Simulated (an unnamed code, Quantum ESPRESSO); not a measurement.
# hBN, 3×3 cell, one N vacancy: simulated STM images, part 2 of 2

Wanted: constant-height and constant-current maps of hBN, 3×3 cell, one N vacancy.

Quantum ESPRESSO 7.5; plane-wave DFT, PBE, GBRV ultrasoft pseudopotentials; geometry and cross-check by the unnamed code with PAW datasets.

So far. Step 2 (Relaxation with the unnamed code): The relaxation lowers the energy by 11 meV an atom. Step 4 (Potential by pp.x): The vacuum is flat to 0.1 meV/Å, so its level is well defined. Inside the slab the curve depends on the local part of the pseudopotentials; only the vacuum level has a meaning of its own.

## 7. Image for the window 0 to 1 eV

The input, ildos1.in:

```
&inputpp
  prefix = 'nscf'
  outdir = './out'
  filplot = 'ildos1.dat'
  plot_num = 10
  emin = -0.6302
  emax = 0.3698
/
```

Launch:

```bash
$ OMP_NUM_THREADS=1 mpirun -n 4 pp.x -in ildos1.in > ildos1.out
```

Hardware: 4 MPI ranks of Arm Neoverse V2, shared host.

This step gave:

```
corrugation, 0 to 1 eV, current set at 3.5 Å                                   : 2.210 Å
decay constant κ of the states from 0 to 1 eV (the density falls as exp(−2κz)) : 0.9341 Å⁻¹
```

Window 0 to 1 eV. Table of planar mean of the window's density by height over the top atom:

```csv
height over the top atom (Å),planar mean of the window's density (e/Å³)
1.50,0.00287
1.70,0.00191
1.90,0.00128
2.10,8.6e-4
2.30,5.8e-4
2.50,3.9e-4
2.70,2.7e-4
2.90,1.8e-4
3.10,1.2e-4
3.30,8.6e-5
3.50,5.9e-5
3.70,4.1e-5
3.90,2.9e-5
4.10,2.0e-5
4.30,1.4e-5
4.50,1.0e-5
4.70,7.0e-6
4.90,5.0e-6
```

Density over a1 and a2. Window 0 to 1 eV about the Fermi level; constant height, 2.5 Å over the top atom.

Values in units of 1e-3 e/Å³, 12 rows by 16 columns, each cell a mean:
```
0.9 1.3 1.5 1.3 0.8 0.4 0.2 0.1 0.1 0.1 0.1 0.1 0.1 0.1 0.2 0.4
0.7 0.9 0.9 0.6 0.3 0.1 0.1 0.1 0.1 0.1 0.1 0.1 0.1 0.1 0.2 0.4
0.4 0.4 0.3 0.2 0.1 0.1 0.1 0.1 0.1 0.0 0.1 0.1 0.1 0.1 0.2 0.3
0.2 0.2 0.2 0.1 0.1 0.1 0.1 0.1 0.1 0.1 0.1 0.1 0.1 0.1 0.2 0.2
0.1 0.2 0.2 0.2 0.2 0.1 0.1 0.1 0.1 0.1 0.1 0.2 0.2 0.2 0.2 0.1
0.2 0.2 0.2 0.2 0.1 0.1 0.1 0.1 0.1 0.1 0.1 0.2 0.2 0.2 0.1 0.1
0.1 0.2 0.2 0.2 0.2 0.2 0.2 0.2 0.2 0.2 0.2 0.2 0.1 0.1 0.1 0.1
0.2 0.2 0.3 0.5 0.5 0.5 0.5 0.5 0.4 0.3 0.2 0.1 0.1 0.1 0.1 0.1
0.3 0.6 0.9 1.1 1.2 1.2 1.2 1.0 0.6 0.3 0.2 0.2 0.2 0.2 0.2 0.2
0.6 1.1 1.5 1.8 1.8 1.8 1.5 1.0 0.5 0.2 0.2 0.2 0.2 0.2 0.2 0.3
0.8 1.4 1.8 2.0 2.0 1.6 1.1 0.6 0.2 0.1 0.1 0.2 0.2 0.1 0.2 0.4
0.9 1.4 1.8 1.9 1.5 1.0 0.5 0.2 0.1 0.1 0.1 0.1 0.1 0.1 0.2 0.4
```
Columns: a1 from 0 to 0.972; rows upwards: a2 from 0 to 0.972.

Density over a1 and a2. Window 0 to 1 eV about the Fermi level; constant height, 3.5 Å over the top atom.

Values in units of 1e-4 e/Å³, 12 rows by 16 columns, each cell a mean:
```
1.2 1.5 1.6 1.5 1.1 0.7 0.4 0.3 0.2 0.2 0.2 0.2 0.2 0.3 0.4 0.7
1.0 1.1 1.1 0.9 0.6 0.3 0.2 0.2 0.2 0.2 0.2 0.2 0.2 0.3 0.4 0.7
0.7 0.7 0.6 0.5 0.3 0.2 0.2 0.2 0.2 0.2 0.2 0.2 0.2 0.3 0.4 0.6
0.5 0.5 0.4 0.3 0.3 0.2 0.2 0.2 0.2 0.2 0.2 0.2 0.3 0.3 0.4 0.5
0.4 0.4 0.3 0.3 0.3 0.2 0.2 0.2 0.2 0.2 0.3 0.3 0.3 0.4 0.4 0.4
0.4 0.4 0.3 0.3 0.3 0.3 0.2 0.2 0.2 0.3 0.3 0.3 0.4 0.4 0.4 0.4
0.4 0.4 0.4 0.4 0.4 0.4 0.4 0.4 0.4 0.4 0.4 0.4 0.4 0.4 0.4 0.4
0.4 0.5 0.6 0.7 0.8 0.9 0.8 0.8 0.7 0.6 0.5 0.4 0.4 0.4 0.4 0.4
0.6 0.8 1.1 1.3 1.5 1.5 1.4 1.2 0.9 0.6 0.5 0.4 0.4 0.4 0.4 0.4
0.9 1.3 1.7 1.9 2.0 1.9 1.6 1.2 0.8 0.5 0.4 0.4 0.3 0.4 0.4 0.6
1.1 1.6 2.0 2.2 2.1 1.8 1.4 0.9 0.5 0.4 0.3 0.3 0.3 0.3 0.4 0.7
1.2 1.7 2.0 2.0 1.7 1.3 0.8 0.5 0.3 0.3 0.3 0.3 0.3 0.3 0.4 0.7
```
Columns: a1 from 0 to 0.972; rows upwards: a2 from 0 to 0.972.

Tip height over the top atom over a1 and a2. Window 0 to 1 eV about the Fermi level; constant current, set by the mean density at 3.5 Å.

Ten even steps from '_' (2.01 Å) to '@' (4.10 Å), each cell a mean:
```
%%%%@@@@@@@@@@@@@@@@%%%%####**++==------================----====++**##%%
%%%%%%@@@@@@@@%%%%%%####**++====----------------------------====++**####
%%%%%%%%%%%%%%%%%%##****++==--------------::::--------------====++**####
##%%%%%%%%%%######**++====------------::....::::------------====++**####
############****++++========--------::..__..::--------========++++****##
######********++++==========------::::....::::----============++++******
**********++++++++==========--------::::--------==========++++++++******
**++++++++++++++++==========----------------==========++++++++++++++++**
++++++++++++++++++==========------------==========++++++++++++++++++++++
++++++++++++++++++========--------------========++++++++++++++++++++++++
++++++++++++++++++==========--------==========++++++++++++++++++++++++++
++++++++++++++++++++++++++++++++++++++++++++++++++++++++++++++++++++++++
++++++++****************************************++++++++++++++++++++++++
++********################################********++++++++++++++++++++++
******######%%%%%%%%%%%%%%%%%%%%%%%%%%######******++++++++++++++++++++**
**######%%%%%%%%@@@@@@@@@@@@@@%%%%%%%%%%####******++++++++++++++++++****
####%%%%%%@@@@@@@@@@@@@@@@@@@@@@%%%%%%%%####****++++++++++++++++++******
##%%%%%%@@@@@@@@@@@@@@@@@@@@@@@@%%%%%%####****++++++++++++++++++++****##
%%%%%%@@@@@@@@@@@@@@@@@@@@@@@@@@%%%%####**++++++++++++++++++++++++**####
%%%%@@@@@@@@@@@@@@@@@@@@@@@@%%%%%%##****++++====++++++++======++++**####
%%%%@@@@@@@@@@@@@@@@@@@@@@%%%%####**++++======================++++**####
%%%%@@@@@@@@@@@@@@@@@@@@%%%%##****++============================++**##%%
```
Columns: a1 from 0 to 0.972; rows upwards: a2 from 0 to 0.972.

## 8. Image for the window -0.4 to 0.4 eV

The input, ildos2.in:

```
&inputpp
  prefix = 'nscf'
  outdir = './out'
  filplot = 'ildos2.dat'
  plot_num = 10
  emin = -1.0302
  emax = -0.2302
/
```

Launch:

```bash
$ OMP_NUM_THREADS=1 mpirun -n 4 pp.x -in ildos2.in > ildos2.out
```

This step gave:

- corrugation, -0.4 to 0.4 eV, current set at 3.5 Å: 2.827 Å
- decay constant κ of the states from -0.4 to 0.4 eV (the density falls as exp(−2κz)): 1.055 Å⁻¹

Window -0.4 to 0.4 eV. Table of planar mean of the window's density by height over the top atom:

```
height over the top atom (Å)  planar mean of the window's density (e/Å³)
                        1.50                                     0.00307
                        1.70                                     0.00200
                        1.90                                     0.00130
                        2.10                                      8.4e-4
                        2.30                                      5.4e-4
                        2.50                                      3.5e-4
                        2.70                                      2.3e-4
                        2.90                                      1.5e-4
                        3.10                                      9.7e-5
                        3.30                                      6.3e-5
                        3.50                                      4.2e-5
                        3.70                                      2.7e-5
                        3.90                                      1.8e-5
                        4.10                                      1.2e-5
                        4.30                                      8.2e-6
                        4.50                                      5.5e-6
                        4.70                                      3.7e-6
                        4.90                                      2.5e-6
```

Tip height over the top atom over a1 and a2. Window -0.4 to 0.4 eV about the Fermi level; constant current, set by the mean density at 3.5 Å.

Ten even steps from '_' (1.69 Å) to '@' (4.36 Å), each cell a mean:
```
%%%%@@@@@@@@@@@@@@@@%%%%####++--::::------------------------::::==**####
%%%%%%@@@@@@@@%%%%%%####**==::::----------------------------::::==**####
##%%%%%%%%%%%%%%####**--::::::------------::::::------------::..::****##
##############****--__..::------------::....::::----------::::..__++**##
****##******++==..__..::------------::..__..::::----------::::..__==++**
++++++++++--::__..::::----------::::......::::------------::....__::==++
------::......::::------------------::::::----------------::::......::--
........::::::--------------------------------------------::::::........
....::::::------------------------------------------------::::::....____
..::::::::--------::::--------------------::::----------::::::::........
..::::::::::::::::::::::::::::::::::::::::::::::::::::::::::............
....::::......________..::------::....______......::::::................
..........::----======++********++++====--::............................
__..--==++++****####################******++==--::..____............____
--==++****####%%%%%%%%%%%%%%%%%%%%######****++==::..................__..
++****####%%%%%%%%@@@@@@@@@@%%%%%%%%####****++--......::::::::::......--
**####%%%%%%@@@@@@@@@@@@@@@@@@@@%%%%####**++==::..::::::::::::::....--++
####%%%%@@@@@@@@@@@@@@@@@@@@@@@@%%%%####**==....::::------::::....::++**
##%%%%@@@@@@@@@@@@@@@@@@@@@@@@%%%%####**==....::::--------::::..__==**##
%%%%@@@@@@@@@@@@@@@@@@@@@@@@%%%%####**::__..::::----------::....__++**##
%%%%@@@@@@@@@@@@@@@@@@@@@@%%%%##**++......::--------------::....__++####
%%%%@@@@@@@@@@@@@@@@@@@@%%%%##**==..::::::----------------::::..--**####
```
Columns: a1 from 0 to 0.972; rows upwards: a2 from 0 to 0.972.

## 9. Cross-check with the unnamed code

As a check, the same structure is run in the unnamed code.

Level of this step: plane-wave DFT, PBE, unnamed-code PAW (unnamed code).

The input, input.yaml:

```yaml
crystal:
  lattice:
    - [7.536, 0.0, 0.0]
    - [-3.768, 6.5263674429, 0.0]
    - [0.0, 0.0, 15.0]
  atoms:
    - { symbol: "N", position: [0.2234056958, 0.4407145989, 0.5], spin: 1.0 }
    - { symbol: "N", position: [0.2234056854, 0.7826911436, 0.5] }
    - { symbol: "N", position: [0.5506422198, 0.1099276901, 0.5] }
    - { symbol: "N", position: [0.5506422543, 0.4407145843, 0.5] }
    - { symbol: "N", position: [0.5555555695, 0.7777778015, 0.5] }
    - { symbol: "N", position: [0.8926187502, 0.1099276717, 0.5] }
    - { symbol: "N", position: [0.8888888941, 0.4444444673, 0.5] }
    - { symbol: "N", position: [0.8926187896, 0.7826911203, 0.5] }
    - { symbol: B, position: [0.1169161353, 0.2164171227, 0.5] }
    - { symbol: B, position: [0.1115480248, 0.5557740016, 0.5] }
    - { symbol: B, position: [0.1169162045, 0.9004990681, 0.5] }
    - { symbol: B, position: [0.4328343328, 0.2164171482, 0.5] }
    - { symbol: B, position: [0.4448108262, 0.556288295, 0.5] }
    - { symbol: B, position: [0.44481082, 0.8885224664, 0.5] }
    - { symbol: B, position: [0.7775592864, 0.2217852605, 0.5] }
    - { symbol: B, position: [0.7775593202, 0.5557739968, 0.5] }
    - { symbol: B, position: [0.777044969, 0.888522452, 0.5] }
magnetization:
  spin_polarized: true
kpoints:
  mp_grid: { grid: [7, 7, 1] }
hamiltonian:
  xc: pbe
scf:
  occupations: { method: fermi_dirac, width: 0.05 }
  convergence: { dr2_threshold: 1.0e-08 }
output:
  band_densities:
    - { e_range: [-1.0, 0.0] }
    - { e_range: [0.0, 1.0] }
    - { e_range: [-0.4, 0.4] }
  write_potential: true
  write_density: true
  volumetric_format: npy
```

Launch:

```bash
$ dft run input.yaml --threads 4 --pin off --max-ram 8192MiB --backend cpu --events-out ev --progress --plain --runs-dir out
```

It took 73 s on 4 threads; peak memory 2.6 GiB.

This step gave:

- free energy: -4490.0558 eV
- energy at zero smearing: -4490.0538 eV
- smearing term TS: 0.004167 eV
- Fermi energy: -0.6386 eV
- gap by band count: 0.2477 eV
- magnetization: 0.9815 μB
- absolute magnetization: 1.100 μB
- corrugation, -1 to 0 eV, current set at 3.5 Å: 2.794 Å
- decay constant κ of the states from -1 to 0 eV (the density falls as exp(−2κz)): 1.064 Å⁻¹
- apparent barrier height (κ/0.512)², -1 to 0 eV: 4.314 eV
- corrugation, 0 to 1 eV, current set at 3.5 Å: 2.168 Å
- decay constant κ of the states from 0 to 1 eV (the density falls as exp(−2κz)): 0.9268 Å⁻¹
- apparent barrier height (κ/0.512)², 0 to 1 eV: 3.273 eV
- corrugation, -0.4 to 0.4 eV, current set at 3.5 Å: 2.765 Å

Tip height over the top atom over a1 and a2. Window -1 to 0 eV about the Fermi level; constant current, set by the mean density at 3.5 Å.

Ten even steps from '0' (1.74 Å) to '9' (4.36 Å):
```
889999988763223333333322367
888998887632233333333322367
788888776222333322333322267
778877750123333222333321057
777776501233332112333321056
666654012333321012333321045
555430122333221122333221034
443001223333222223333221003
110112233333333333333221101
001223333333333333333322100
012223333333333333333222100
112223222333333322232221100
122222222222222222222221111
112211111122211111122111111
111100000233200000111111111
000034556666655430000011110
013456777777776543100011100
145677788888777654100111100
456778888888877654101121101
567888999998887653012222103
678899999999887640122222104
778999999999877530122221035
788999999998876401233321046
789999999998775012233221057
889999999988750122333221057
889999999887601223333221067
889999998876212333333321267
```
Columns: a1 from 0 to 0.963; rows upwards: a2 from 0 to 0.963.

Tip height over the top atom over a1 and a2. Window 0 to 1 eV about the Fermi level; constant current, set by the mean density at 3.5 Å.

Values in Å, 12 rows by 16 columns, each cell a mean:
```
3.81 3.91 3.95 3.91 3.78 3.56 3.19 2.88 2.83 2.83 2.83 2.84 2.83 2.87 3.21 3.57
3.73 3.79 3.78 3.66 3.43 3.10 2.85 2.81 2.72 2.56 2.66 2.78 2.82 2.89 3.22 3.53
3.57 3.58 3.50 3.31 3.06 2.91 2.84 2.71 2.42 2.27 2.66 2.82 2.88 2.98 3.22 3.45
3.36 3.32 3.23 3.10 3.02 2.95 2.84 2.71 2.62 2.69 2.84 2.95 3.02 3.10 3.21 3.32
3.21 3.19 3.16 3.11 3.04 2.94 2.85 2.81 2.82 2.88 2.98 3.07 3.13 3.17 3.19 3.21
3.18 3.18 3.16 3.10 3.00 2.91 2.85 2.85 2.88 2.97 3.07 3.14 3.17 3.18 3.18 3.18
3.19 3.22 3.24 3.26 3.26 3.25 3.25 3.25 3.25 3.24 3.22 3.20 3.19 3.18 3.18 3.18
3.29 3.41 3.53 3.62 3.67 3.69 3.68 3.65 3.59 3.48 3.35 3.25 3.19 3.18 3.18 3.21
3.50 3.67 3.80 3.89 3.93 3.93 3.90 3.83 3.71 3.55 3.35 3.22 3.18 3.18 3.20 3.30
3.68 3.85 3.96 4.03 4.05 4.03 3.96 3.84 3.66 3.42 3.21 3.15 3.15 3.15 3.23 3.43
3.79 3.94 4.04 4.08 4.07 4.01 3.88 3.69 3.42 3.14 3.07 3.08 3.07 3.06 3.23 3.52
3.82 3.96 4.03 4.04 3.99 3.87 3.66 3.33 3.01 2.93 2.97 2.98 2.94 2.94 3.22 3.57
```
Columns: a1 from 0 to 0.963; rows upwards: a2 from 0 to 0.963.

## 10. SCF with pw.x, with mixing_mode = plain, mixing_beta = 0.7, electron_maxstep = 100 and nosym = True

A sensitivity test on the input.

Level of this step: plane-wave DFT, PBE, GBRV ultrasoft pseudopotentials (Quantum ESPRESSO 7.5).

The input, scf.w0.in:

```
&control
  prefix = 'scf.w0'
  outdir = './out'
  pseudo_dir = './pseudo'
  calculation = 'scf'
  tprnfor = .true.
/
&system
  ibrav = 0
  nat = 17
  ntyp = 2
  ecutwfc = 40
  ecutrho = 200
  occupations = 'smearing'
  smearing = 'gaussian'
  degauss = 0.01
  nosym = .true.
  nspin = 2
  starting_magnetization(1) = 0.17
/
&electrons
  conv_thr = 1e-07
  mixing_beta = 0.7
  electron_maxstep = 100
  mixing_mode = 'plain'
/
ATOMIC_SPECIES
  N   14.0070  n_pbe_v1.2.uspp.F.UPF
  B   10.8100  b_pbe_v1.4.uspp.F.UPF
CELL_PARAMETERS angstrom
  7.53600000000000 0.00000000000000 0.00000000000000
  -3.76800000000000 6.52636744290000 0.00000000000000
  0.00000000000000 0.00000000000000 15.00000000000000
ATOMIC_POSITIONS crystal
  N   0.223405695768 0.440714598894 0.500000000000
  N   0.223405685376 0.782691143641 0.500000000000
  N   0.550642219791 0.109927690128 0.500000000000
  N   0.550642254332 0.440714584287 0.500000000000
  N   0.555555569475 0.777777801475 0.500000000000
  N   0.892618750164 0.109927671732 0.500000000000
  N   0.888888894055 0.444444467267 0.500000000000
  N   0.892618789604 0.782691120252 0.500000000000
  B   0.116916135296 0.216417122737 0.500000000000
  B   0.111548024783 0.555774001588 0.500000000000
  B   0.116916204531 0.900499068130 0.500000000000
  B   0.432834332790 0.216417148178 0.500000000000
  B   0.444810826211 0.556288294959 0.500000000000
  B   0.444810819983 0.888522466392 0.500000000000
  B   0.777559286445 0.221785260457 0.500000000000
  B   0.777559320195 0.555773996825 0.500000000000
  B   0.777044969001 0.888522451959 0.500000000000
K_POINTS automatic
  4 4 1 0 0 0
```

Launch:

```bash
$ OMP_NUM_THREADS=1 mpirun -n 4 pw.x -nk 1 -in scf.w0.in > scf.w0.out
```

Beside the run it was changed from:

```csv
quantity,this run,unchanged run,difference
free energy (eV),-2990.281,-2990.281,4.1e-7
SCF iterations,13,15,
```

The free energy moves by +2.4e-05 meV an atom.

## 11. Results

```json
{
 "corrugation, -1 to 0 eV, current set at 3.5 Å": "2.77 Å",
 "corrugation, 0 to 1 eV, current set at 3.5 Å": "2.21 Å",
 "corrugation, -0.4 to 0.4 eV, current set at 3.5 Å": "2.83 Å"
}
```

The largest range of heights, 2.83 Å, belongs to the window -0.4 to 0.4 eV. For filled states (-1 to 0 eV) the brightest point lies 1.4 Å, in the plane, from a top B atom, and the map's contrast (largest over least) is 3056. For empty states (0 to 1 eV) the brightest point lies 1.4 Å, in the plane, from a top B atom, and the map's contrast (largest over least) is 50. A free electron at the Fermi level would decay with κ = 0.512 √2.90 = 0.87 1/Å; the first window decays with 1.08 1/Å, as deeper states and momentum along the surface both add to κ. Corrugations from the two codes differ by at most 0.06 Å. The images are Tersoff-Hamann maps for an s-wave tip at heights below those of a real microscope, with no tip-induced band bending. The Fermi level lies inside the gap, where the smearing puts it; windows count from there.

[Logs are printed without paths, hosts, clocks, repeated set-up lines and the standing remarks that a program may print on its own settings, such as how far it seeks lower states.]

[Hosts, paths, dates, database ids (printed as entryN), source tags and the programs' standing remarks are cut or masked in the printed files.]

[Maps of the electrostatic potential energy from the unnamed code leave out the sawtooth potential of an applied field or a dipole correction, so their vacuum need not be flat; planar profiles and work functions include it.]
